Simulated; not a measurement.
# Lattice dynamics of (ZnS)2(ZnSe)2 [0001] superlattice, started as wurtzite, part 3 of 3

Wanted: phonon frequencies of (ZnS)2(ZnSe)2 [0001] superlattice, started as wurtzite and what follows from them.

DFT PBEsol, scalar-relativistic, plane waves, PAW.

So far. Step 4 (Tight relaxation): The largest force component left is 0.21 meV/Å and the pressure is 0.000 GPa, within the tolerances set. The cell now holds 20.76 Å³/atom. The relaxed cell has a = 3.879, c = 12.747 Å (conventional setting).

The structure was built from a prototype and need not be the compound's stable phase.

### 5. Modes at Γ (continued)

Static second-order susceptibility (pm/V), twice the coefficient d of second-harmonic generation. Second order susceptibility, by row:

```
field along      xx      yy    zz      yz      xz    xy
          x       0       0     0       0  -12.43  0.94
          y    0.94   -0.94     0  -12.43       0     0
          z  -12.43  -12.43  42.8       0       0     0
```

Before it was imposed, the acoustic sum rule was missed by 1.3e-4 eV/Å² and the charge sum rule by 0.024 e. Small misses are needed for a sound result but don't prove that mesh and cutoff are converged. The lowest optical mode is real, 45.0 cm⁻¹.

The log warns of the k mesh: “the force constants stand on the 9×9×2 k-mesh, whose period is 9.47 times the interband length at k = (0.0000, 0.0000, 0.0000), direct gap 1.437 eV, under 14: take them and everything formed from them as unconverged”.

### 6. Another isotope, element S, natural mass 32.06 amu

An isotope changes the mass and not the force constants, so no new electronic calculation is needed; the shifts show which modes move this element.

The same force constants with the mass of S changed from 32.060 to 33.968 u (phonopy, no LO-TO term). Both lists are sorted by frequency; levels can cross, so a row need not hold one and the same mode. Modes under 3 cm⁻¹ are left out. Isotope shifts, by row:

```
    q  rank  natural mass (cm⁻¹)  changed mass (cm⁻¹)
0 0 0     4                   45                44.96
0 0 0     5                   45                44.96
0 0 0     6                48.86                48.61
0 0 0     7                48.86                48.61
0 0 0     8                63.76                63.32
0 0 0     9                63.76                63.32
0 0 0    10                124.8                124.5
0 0 0    11                127.7                127.2
0 0 0    12                185.4                185.2
0 0 0    13                  219                  219
0 0 0    14                  219                  219
0 0 0    15                221.7                221.7
0 0 0    16                221.7                221.7
0 0 0    17                222.6                222.3
0 0 0    18                  230                229.8
0 0 0    19                261.5                256.3
0 0 0    20                261.5                256.3
0 0 0    21                265.6                260.1
0 0 0    22                265.6                260.1
0 0 0    23                302.7                296.8
0 0 0    24                330.1                322.1
```

A mode of this element alone would shift by -2.85 %. The highest zone-centre frequency without the field goes from 330.1 to 322.1 cm⁻¹ (-2.4 %). The product of the frequency ratios over all optical modes at Γ is 0.851; the product rule, (m/m′)^(3k/2) (M′/M)^(3/2) with k = 2 such atoms and M the mass of the cell, gives 0.851.

### 7. Another isotope, element Se, natural mass 78.971 amu

The same for Se, from 78.97 to 81.92 u.

A mode of this element alone would shift by -1.81 %. The highest zone-centre frequency without the field goes from 330.1 to 330.1 cm⁻¹ (+0.0 %). The product of the frequency ratios over all optical modes at Γ is 0.912; the product rule, (m/m′)^(3k/2) (M′/M)^(3/2) with k = 2 such atoms and M the mass of the cell, gives 0.912.

### 8. Isotope substitution, element Zn, natural mass 65.38 amu

The same for Zn, from 65.38 to 67.92 u.

The same force constants with the mass of Zn changed from 65.380 to 67.925 u (phonopy, no LO-TO term). Both lists are sorted by frequency; levels can cross, so a row need not hold one and the same mode. Modes under 3 cm⁻¹ are left out. Isotope shifts, by row:

```
    q  rank  natural mass (cm⁻¹)  changed mass (cm⁻¹)
0 0 0     4                   45                44.56
0 0 0     5                   45                44.56
0 0 0     6                48.86                48.28
0 0 0     7                48.86                48.28
0 0 0     8                63.76                62.88
0 0 0     9                63.76                62.88
0 0 0    10                124.8                123.4
0 0 0    11                127.7                126.1
0 0 0    12                185.4                182.2
0 0 0    13                  219                216.9
0 0 0    14                  219                216.9
0 0 0    15                221.7                219.4
0 0 0    16                221.7                219.4
0 0 0    17                222.6                220.6
0 0 0    18                  230                228.2
0 0 0    19                261.5                  260
0 0 0    20                261.5                  260
0 0 0    21                265.6                264.3
0 0 0    22                265.6                264.3
0 0 0    23                302.7                301.3
0 0 0    24                330.1                329.2
```

A mode of this element alone would shift by -1.89 %. The highest zone-centre frequency without the field goes from 330.1 to 329.2 cm⁻¹ (-0.3 %). The product of the frequency ratios over all optical modes at Γ is 0.820; the product rule, (m/m′)^(3k/2) (M′/M)^(3/2) with k = 4 such atoms and M the mass of the cell, gives 0.820.

### 9. Results

* space group after relaxation (within 0.01 Å): P3m1
* volume per atom: 20.8 Å³
* gap on the k-mesh: 1.44 eV
* highest optical mode at the zone centre (no LO-TO term): 330 cm⁻¹
* top of the zone-centre spectrum with the field: 332 cm⁻¹
* lowest optical zone-centre mode: 45.0 cm⁻¹
* mean high-frequency dielectric constant: 6.64
* mean static dielectric constant: 9.50
* largest Born charge (third of the trace): -2.05 e
* imaginary modes at Γ (the only wavevector solved): none

In words: The structure is stable against zone-centre distortions, since no mode there is imaginary; other wavevectors were not solved, so zone-boundary instabilities are untested. Without the field, the optical modes at Γ span 45 to 330 cm⁻¹. No dispersion was computed. The highest mode in this list at Γ, 330.1 cm⁻¹, is mostly motion of S (86 % of the kinetic energy). With the macroscopic field of the longitudinal modes the top of the zone-centre spectrum lies at 332 cm⁻¹, against 330 cm⁻¹ without it. Lattice motion raises the mean dielectric constant from 6.637 to 9.498. The strongest infrared line is at 262 cm⁻¹. Averaged over orientations, the strongest Raman line at 532 nm and 300 K is at 125 cm⁻¹, among the modes without the field; their longitudinal partners can be Raman active too. The tensors are the static, non-resonant ones, while 532 nm light (2.33 eV) lies above the computed gap. With the field response the log warns that the k mesh is coarse for the force constants too, so the frequencies may not be converged. The starting cell was built on a prototype and not taken from a measurement, so the phase need not exist. These are harmonic frequencies at zero temperature: anharmonic shifts, linewidths and thermal expansion are left out.

The run (DFPT phonons and Raman tensors, PBEsol, Zn2SeS, 8 atoms, k-mesh 9×9×2, cutoff 420 eV) took 23 min on 8 threads of Arm Neoverse V2, shared host.

[Logs are printed without paths, hosts, clocks, repeated set-up lines and the standing remarks that a program may print on its own settings, such as how far it seeks lower states.]

[Hosts, paths, dates, database ids (printed as entryN), source tags and the programs' standing remarks are cut or masked in the printed files.]
